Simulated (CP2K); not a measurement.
Two runs for the O K edge of ethylene glycol. Run A: CP2K XAS_TDP, all-electron GAPW, PBEh(45%), aug-cc-pVDZ, TDA, no relativity. Run B differs in one setting.

First lines with a strength over 0.0015. A:

```csv
atom,energy (eV),states,"strength, one atom"
O1 (bonded to C and H),530.19,1,0.0151
,531.89,1,0.0220
,532.21,1,0.0066
,532.51,1,0.0051
,532.80,1,0.0153
```

B:

```csv
atom,energy (eV),states,"strength, one atom"
O1 (bonded to C and H),535.58,1,0.0150
,537.29,1,0.0218
,537.61,1,0.0066
,537.90,1,0.0051
,538.20,1,0.0151
```

Which was it: the basis, the functional, scalar relativity switched on, GW2X switched on?

GW2X switched on. GW2X shifts an atom's lines together and keeps their spacings. Against PBEh(45%) in aug-cc-pVDZ, the leading line moves by +5.39 eV, to 535.58 eV.

What the underlying runs cost (CP2K, core-level spectrum, PBEh(45%), all-electron, C2H6O2, 10 atoms, basis aug-cc-pVDZ): 2 runs, 15 to 45 s each, on 2 threads of Arm Neoverse V1, shared host.

[Banner, clock and machine lines of the logs are left out without a mark of their own.]

[Logs are printed without paths, hosts, clocks, repeated set-up lines and the standing remarks that a program may print on its own settings, such as how far it seeks lower states.]

[Hosts, paths, dates, database ids (printed as entryN), source tags and the programs' standing remarks are cut or masked in the printed files.]
